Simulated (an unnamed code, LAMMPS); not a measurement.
# Amorphous Si0.3C0.7 (96 atoms): a short ab initio trajectory

How do the atoms of amorphous Si0.3C0.7 (96 atoms) move, and what local order do they keep?

Method: Kohn-Sham DFT, RPBE, PAW (set soft_2), plane waves, in the unnamed code.

### 1. The structure

The cell holds 96 atoms: 29 Si and 67 C. Its edges and angles: a = 9.833 Å, b = 9.833 Å, c = 9.833 Å, α = 90.0°, β = 90.0°, γ = 90.0°. 96 atoms (29 Si, 67 C) placed at random at 2.83 g/cm³, melted at 4500 K for 10 ps at fixed volume with the Erhart-Albe potential (Erhart and Albe, Phys. Rev. B 71, 035211 (2005)). Quenched from 4500 K to 500 K at 50 K/ps and fixed volume, held 5 ps, then minimised at fixed cell.

Limits known from the start: The quench rate of 50 K/ps is many orders above laboratory rates, so the cell is likely richer in defects and strain than a real sample. The starting topology of bonds comes from the classical model, and needn't be the one that DFT or experiment would give.

### 2. The classical run that made the cell

A classical potential supplies the starting structure, since it reaches far longer times than DFT.

This step: classical MD, Erhart-Albe potential (Erhart and Albe, Phys. Rev. B 71, 035211 (2005)) (LAMMPS 22 Jul 2025 - Update 4).

in.lmp

```
# melt-quench of Si29C67
units metal
atom_style atomic
boundary p p p
region box block 0 9.8331 0 9.8331 0 9.8331
create_box 2 box
mass 1 28.0850   # Si
mass 2 12.0110   # C
create_atoms 1 random 29 529088 NULL overlap 1.55 maxtry 2000
create_atoms 2 random 67 529095 NULL overlap 1.55 maxtry 2000
pair_style tersoff
pair_coeff * * SiC_Erhart-Albe.tersoff Si C
neigh_modify delay 0 every 1 check yes
thermo_style custom step time temp pe press density
thermo_modify norm yes
timestep 0.0005
thermo 100
min_style cg
minimize 1e-4 1e-4 200 2000
reset_timestep 0
velocity all create 4500 529089 mom yes dist gaussian
fix lim all nve/limit 0.05
fix lan all langevin 4500 4500 0.05 529090 zero yes
thermo 500
run 1000 post no
unfix lim
unfix lan
thermo 3333
fix md all nvt temp 4500 4500 0.05
run 20000 post no
unfix md
thermo 16000
fix md all nvt temp 4500 500 0.05
run 160000 post no
unfix md
thermo 5000
fix md all nvt temp 500 500 0.05
run 10000 post no
unfix md
thermo 100
min_style cg
minimize 0 1e-3 2000 20000
write_dump all custom glass.dump id type xs ys zs modify sort id
```

On the command line:

```
lmp -in in.lmp -log none -nocite
```

Numbers of over 12 decimals in the logs are rounded to 6 here.

The log of the run:

```text
LAMMPS (22 Jul 2025 - Update 4)
Created orthogonal box = (0 0 0) to (9.8331 9.8331 9.8331)
Created 29 atoms
Created 67 atoms
   Step          Time           Temp          PotEng         Press         Density
         0   0              0             -1.7549753      921603.5       2.8279956
        56   0.028          0             -5.187767       199692.93      2.8279956
Minimization stats:
  Stopping criterion = energy tolerance
  Energy initial, next-to-last, final =
     -1.75497530707489  -5.18737104887767  -5.18776699605058
  Force two-norm initial, final = 169.03218 14.296021
[... 34 lines left out ...]
    191000   95.5           471.44379     -6.2589214      26246.419      2.8279956
   Step          Time           Temp          PotEng         Press         Density
    191000   95.5           471.44379     -6.2589214      26246.419      2.8279956
    191100   95.55          471.44379     -6.3291494      3241.5957      2.8279956
    191133   95.5665        471.44379     -6.3291496      3239.139       2.8279956
Minimization stats:
  Stopping criterion = force tolerance
  Energy initial, next-to-last, final =
     -6.25892140343657  -6.32914962144068  -6.32914962147506
  Force two-norm initial, final = 26.788619 0.00045780323
  Iterations, force evaluations = 133 471
```

### 3. Single point at the start

A single point comes first, to see the forces before anything moves.

input.yaml

```yaml
crystal:
  lattice:
    - [9.8331, 0.0, 0.0]
    - [0.0, 9.8331, 0.0]
    - [0.0, 0.0, 9.8331]
  atoms:
    - { symbol: Si, position: [0.95019, 0.75221, 0.75696] }
    - { symbol: Si, position: [0.5155, 0.24401, 0.5139] }
    - { symbol: Si, position: [0.27904, 0.49689, 0.18169] }
    - { symbol: Si, position: [0.25497, 0.08831, 0.62873] }
    - { symbol: Si, position: [0.16292, 0.85729, 0.702] }
    - { symbol: Si, position: [0.10188, 0.32634, 0.98943] }
    - { symbol: Si, position: [0.80674, 0.92169, 0.85815] }
    - { symbol: Si, position: [0.15327, 0.70875, 0.99025] }
    - { symbol: Si, position: [0.6883, 0.81632, 0.60009] }
    - { symbol: Si, position: [0.7117, 0.26077, 0.7401] }
    - { symbol: Si, position: [0.52993, 0.34558, 0.28232] }
    - { symbol: Si, position: [0.64814, 0.07021, 0.25441] }
    - { symbol: Si, position: [0.75491, 0.2853, 0.98038] }
    - { symbol: Si, position: [0.36008, 0.10922, 0.14678] }
    - { symbol: Si, position: [0.85857, 0.48296, 0.87803] }
    - { symbol: Si, position: [0.45689, 0.36363, 0.94844] }
    - { symbol: Si, position: [0.01092, 0.40331, 0.29971] }
    - { symbol: Si, position: [0.27454, 0.42713, 0.48332] }
    - { symbol: Si, position: [0.09482, 0.00342, 0.97414] }
    - { symbol: Si, position: [0.35052, 0.80445, 0.21764] }
    - { symbol: Si, position: [0.12042, 0.68278, 0.44482] }
    - { symbol: Si, position: [0.87274, 0.05262, 0.59252] }
    - { symbol: Si, position: [0.97018, 0.22206, 0.72879] }
    - { symbol: Si, position: [0.87204, 0.57981, 0.57774] }
    - { symbol: Si, position: [0.30755, 0.34685, 0.77136] }
    - { symbol: Si, position: [0.93083, 0.19006, 0.22491] }
    - { symbol: Si, position: [0.29511, 0.64604, 0.73229] }
    - { symbol: Si, position: [0.59078, 0.67462, 0.87519] }
    - { symbol: Si, position: [0.55443, 0.0476, 0.73863] }
    - { symbol: C, position: [0.09347, 0.85243, 0.5163] }
    - { symbol: C, position: [0.19881, 0.19121, 0.19797] }
    - { symbol: C, position: [0.77102, 0.7822, 0.34805] }
    - { symbol: C, position: [0.61785, 0.80234, 0.34579] }
    - { symbol: C, position: [0.23081, 0.17724, 0.79173] }
    - { symbol: C, position: [0.84651, 0.70571, 0.02109] }
    - { symbol: C, position: [0.41004, 0.37988, 0.60923] }
    - { symbol: C, position: [0.63788, 0.44814, 0.70671] }
    - { symbol: C, position: [0.7033, 0.43024, 0.25331] }
    - { symbol: C, position: [0.39202, 0.47787, 0.33653] }
    - { symbol: C, position: [0.03045, 0.35519, 0.59904] }
    - { symbol: C, position: [0.49508, 0.62142, 0.02998] }
    - { symbol: C, position: [0.96518, 0.59053, 0.22607] }
    - { symbol: C, position: [0.16554, 0.45896, 0.86741] }
    - { symbol: C, position: [0.79146, 0.17537, 0.48104] }
    - { symbol: C, position: [0.81221, 0.4112, 0.35009] }
    - { symbol: C, position: [0.56231, 0.08239, 0.9416] }
    - { symbol: C, position: [0.57446, 0.62949, 0.15962] }
    - { symbol: C, position: [0.72817, 0.97157, 0.69833] }
    - { symbol: C, position: [0.43692, 0.8885, 0.80076] }
    - { symbol: C, position: [0.94394, 0.88039, 0.51903] }
    - { symbol: C, position: [0.83892, 0.61768, 0.14203] }
    - { symbol: C, position: [0.84601, 0.85688, 0.23825] }
    - { symbol: C, position: [0.50945, 0.60741, 0.53693] }
    - { symbol: C, position: [0.71662, 0.28741, 0.54341] }
    - { symbol: C, position: [0.17157, 0.56211, 0.58313] }
    - { symbol: C, position: [0.44151, 0.96599, 0.4454] }
    - { symbol: C, position: [0.0661, 0.70414, 0.25254] }
    - { symbol: C, position: [0.70506, 0.55412, 0.17409] }
    - { symbol: C, position: [0.11738, 0.06785, 0.38982] }
    - { symbol: C, position: [0.46218, 0.74982, 0.74344] }
    - { symbol: C, position: [0.56953, 0.2178, 0.01439] }
    - { symbol: C, position: [0.70006, 0.54451, 0.79689] }
    - { symbol: C, position: [0.19612, 0.68464, 0.17522] }
    - { symbol: C, position: [0.10935, 0.31502, 0.47769] }
    - { symbol: C, position: [0.56896, 0.94164, 0.37064] }
    - { symbol: C, position: [0.20085, 0.87136, 0.89808] }
    - { symbol: C, position: [0.10415, 0.16822, 0.87486] }
    - { symbol: C, position: [0.3769, 0.52722, 0.01119] }
    - { symbol: C, position: [0.09349, 0.09657, 0.24767] }
    - { symbol: C, position: [0.25887, 0.57007, 0.91339] }
    - { symbol: C, position: [0.52905, 0.19452, 0.16099] }
    - { symbol: C, position: [0.52673, 0.7364, 0.60903] }
    - { symbol: C, position: [0.17549, 0.94, 0.42512] }
    - { symbol: C, position: [0.87417, 0.15868, 0.04875] }
    - { symbol: C, position: [0.78788, 0.15852, 0.33714] }
    - { symbol: C, position: [0.07163, 0.97128, 0.16308] }
    - { symbol: C, position: [0.97065, 0.71259, 0.93934] }
    - { symbol: C, position: [0.46695, 0.60018, 0.38748] }
    [... 12 atom lines left out ...]
    - { symbol: C, position: [0.34308, 0.90078, 0.91925] }
    - { symbol: C, position: [0.542, 0.9594, 0.02736] }
    - { symbol: C, position: [0.65714, 0.87303, 0.07055] }
    - { symbol: C, position: [0.7746, 0.41855, 0.49216] }
    - { symbol: C, position: [0.51898, 0.70058, 0.28353] }
    - { symbol: C, position: [0.51594, 0.48375, 0.62448] }
kpoints:
  mp_grid: { grid: [1, 1, 1] }
hamiltonian:
  xc: rpbe
scf:
  occupations: { method: gaussian, width: 0.025 }
output:
  forces: true
  stress: true
```

On the command line:

```
dft run input.yaml --threads 4 --pin off --max-ram 15872MiB --backend cpu --events-out ev --progress --plain --runs-dir out
```

The log of the run:

```text
Engine: dft, x86_64-unknown-linux-gnu
Pseudopotentials: kind: paw
Pseudopotential: Si, paw, valence charge 4, recommended cutoff 420 eV (normal), Si.paw
Pseudopotential: C, paw, valence charge 4, recommended cutoff 420 eV (normal), C.paw
Functional definition: RPBE
  parameter kappa = 0.804
  parameter beta = 0.066725
  exchange = rpbe_x(kappa = kappa, mu = beta*pi^2/3)
  correlation = pbe_c(beta = beta)
Crystal: 96 atoms, lattice volume = 950.761 Å³
Basis set: ecut = 420 eV, 18613 PW (Γ), exchange–correlation on 144×144×144 points (8 copies of the dense FFT grid, shifted against one another)
Bands: 288, of which v1, the nominal top of the filled ones, is band 192 counted from 1 (191 counted from 0)
Symmetry: 1 space group operations
Space group: P1 (ITA 1), of the structure as read, at distance tolerance 9.8e-5 Å
k-points: 1
Non-local potential: Si, projectors of the file, l = 0: 2, l = 1: 2, l = 2: 2
Non-local potential: C, projectors of the file, l = 0: 2, l = 1: 2, l = 2: 1
PAW form: soft (Blöchl's): semilocal exchange-correlation on the pseudo side does not see the compensation charge
PAW frozen core: Si, regenerated for the run's functional, and the local potential with it (the file was generated under x = pbe(κ = 0.804, μ = 0.219515), c = pbe(β = 0.066725))
PAW frozen core: C, regenerated for the run's functional, and the local potential with it (the file was generated under x = pbe(κ = 0.804, μ = 0.219515), c = pbe(β = 0.066725))
PAW one-centre angular grid: Si, 110 points (default); XC on 64 Gauss nodes
PAW one-centre angular grid: C, 110 points (default); XC on 64 Gauss nodes
Initial density: superposition of atomic densities (neutral atoms: chi_scale 0, normalization atom), corrected by the library's trained network
Initial wavefunctions: pseudopotential atomic-orbital guess
Functional: x = rpbe, c = pbe(β = 0.066725)
SCF iter   1: F=—  HF=-35349.497968 eV  |F-HF|=—  |Δ(HF+E_count)|=         —  Δρ=1.24e-2  dr2=2.32e0  ethr=1.77e-3  ⟨swp⟩=6.0  Hψ=1323  notcnv=0  defer=28
preconditioner: auto → Resta (q_TF=auto, 2.346 Å⁻¹)  ε∞=5.1  [insulator: Δε(μ)=0.129 eV  Ē_g=11.683 eV  σ=0.025 eV  W_gap=1.00  n_scr=202 (ndim 8)  ℏωp=23.6 eV  f_vac=0.000  D(μ)=0.12/eV (n_scr^D=0)  ε∞_Penn≈5.1]
SCF iter   2: F=—  HF=-35349.231779 eV  |F-HF|=—  |Δ(HF+E_count)|=   2.66e-1  Δρ=5.89e-3  dr2=4.35e-1  ethr=6.05e-4  ⟨swp⟩=1.0  Hψ=332  notcnv=0  defer=55
SCF iter   3: F=—  HF=-35349.171813 eV  |F-HF|=—  |Δ(HF+E_count)|=   6.00e-2  Δρ=1.36e-3  dr2=1.91e-2  ethr=1.13e-4  ⟨swp⟩=3.0  Hψ=370  notcnv=0  defer=24
automatic band count: iteration 3 solves 222 bands in place of 288: the levels show a gap, and the empty bands left out lie too high to hold charge; the band table lists the bands solved (type scf.n_extra_bands for more)
SCF iter   4: F=—  HF=-35349.172455 eV  |F-HF|=—  |Δ(HF+E_count)|=   6.41e-4  Δρ=4.25e-4  dr2=2.65e-3  ethr=4.96e-6  ⟨swp⟩=3.0  Hψ=424  notcnv=0  defer=24
SCF iter   5: F=—  HF=-35349.172794 eV  |F-HF|=—  |Δ(HF+E_count)|=   3.39e-4  Δρ=1.56e-4  dr2=4.65e-4  ethr=6.89e-7  ⟨swp⟩=3.0  Hψ=390  notcnv=0  defer=24
SCF iter   6: F=—  HF=-35349.172920 eV  |F-HF|=—  |Δ(HF+E_count)|=   1.27e-4  Δρ=4.46e-5  dr2=3.17e-5  ethr=1.21e-7  ⟨swp⟩=2.0  Hψ=234  notcnv=0  defer=24
SCF iter   7: F=—  HF=-35349.173951 eV  |F-HF|=—  |Δ(HF+E_count)|=   1.03e-3  Δρ=1.46e-5  dr2=3.49e-6  ethr=8.27e-9  ⟨swp⟩=2.0  Hψ=371  notcnv=0  defer=24
SCF iter   8: F=—  HF=-35349.173954 eV  |F-HF|=—  |Δ(HF+E_count)|=   3.02e-6  Δρ=4.37e-6  dr2=3.47e-7  ethr=9.10e-10  ⟨swp⟩=2.0  Hψ=379  notcnv=0  defer=24
SCF iter   9: F=-35349.173954 eV  HF=-35349.173954 eV  |F-HF|=2.03e-9  |Δ(HF+E_count)|=   3.05e-7  Δρ=1.49e-6  dr2=4.41e-8  ethr=2.60e-11  ⟨swp⟩=4.0  Hψ=770  notcnv=0
SCF 1 converged in 9 iterations: F = -35349.173954 eV  dr2 = 4.41e-8
  greatest PAW one-centre occupation: 0.682 electrons in one spin orbital (limit 2), on the C atom at site 58 (counted from 0), in its partial waves of l = 0
SCF converged after 9 iterations
Free energy (F): -35349.173954 eV
Harris-Foulkes:  -35349.173954 eV  (|F-HF|=2.03e-9)
Internal energy: -35349.169594 eV  (E = F + TS)
E sigma→0 (E₀):  -35349.171774 eV
Entropy (-TS):   -0.004361 eV (-0.045 meV/atom)
Fermi energy:    9.494529 eV
--- Per-component energies (eV) ---
  E_band       = 687.387104
  E_kinetic    = 7205.132033
  E_local      = -9363.759861  (includes V_loc(G=0)·N_el)
  E_nonlocal   = 2482.667912
  E_hartree    = 3088.365842
  E_xc         = -4835.332175
  E_vxc        = -5356.239344  (∫ρ·V_xc dr)
  E_paw        = -21659.810302  (= ΣΔE_a)
  E_vpaw       = -457.143774  (= ΣTr[D̂ρ^β])
  E_aug_tail   = 0.000614  (compensation charges beyond the density's cutoff)
  E_ewald      = -12264.745579
  E_core_change = -1.688078  (= ΣΔE_core)
  E_smearing   = -0.004361  (= −TS)
  E_closure    = 0.000000  (closes the sum)
  Σ components = -35349.173954   (vs F -35349.173954, Δ=0.00e0)
--- Forces (eV/Å), atoms counted from 1 ---
  atom   1  Si     0.07245813     1.02083450    -0.06376430
  atom   2  Si     0.25931799    -0.07045341    -0.20831041
  atom   3  Si    -0.40071103     0.64463919    -0.62294681
  atom   4  Si    -0.50940811    -0.82926539     0.54436884
  atom   5  Si     0.56049899     0.07428999     1.28912514
  atom   6  Si    -0.55211117    -0.73024291    -0.77765392
  atom   7  Si     0.44683198    -0.34844306     1.26759708
  atom   8  Si    -0.23705813     0.13307440    -0.02931327
  atom   9  Si     0.67526990     0.55841298    -0.55960233
  atom  10  Si    -1.17535679     1.67490950    -0.67315199
  atom  11  Si     0.47930738    -0.51218748     1.69056027
  atom  12  Si     0.69419390    -0.32562841     0.29451030
  atom  13  Si     0.87169131    -0.29117508    -0.22713847
  atom  14  Si    -1.17010162    -0.23352505     0.00250037
[...]
atom  95  C     -1.28852030    -0.23620566     0.90285917
  atom  96  C      1.10973958     0.21576652    -0.22123820
  max |Σ_I F_I| component: 8.98e-5 eV/Å
--- Stress (GPa, compression-positive) ---
       -1.429352       0.250882      -1.178593
        0.250882       4.287577       2.399287
       -1.178594       2.399287       2.872724
  P = ⅓ Tr σ = 1.9103 GPa (19.103 kbar)
```

Elapsed: 5.9 s, on 4 threads of Intel Xeon 6975P-C (Granite Rapids), shared host; peak memory 1.2 GiB; 21 s of CPU time.

Numbers from this run:

* free energy: -35349.1740 eV
* free energy per atom: -368.2206 eV/atom
* SCF cycles: 9
* pressure: 1.91 GPa
* r.m.s. force component: 0.9251 eV/Å
* longest force: 3.769 eV/Å
* Fermi energy: 9.495 eV

The r.m.s. force component of 0.93 eV/Å and the pressure of 1.9 GPa set the starting point.

Length of the force by element:

```tsv
element	coordination	atoms	mean length of the force (eV/Å)	spread	least	most
C	all	67	1.59	0.694	0.457	3.77
Si	all	29	1.15	0.509	0.273	2.15
```

[end of part 1 of 3]

[Logs are printed without paths, hosts, clocks, repeated set-up lines and the standing remarks that a program may print on its own settings, such as how far it seeks lower states.]

[Hosts, paths, dates, database ids (printed as entryN), source tags and the programs' standing remarks are cut or masked in the printed files.]
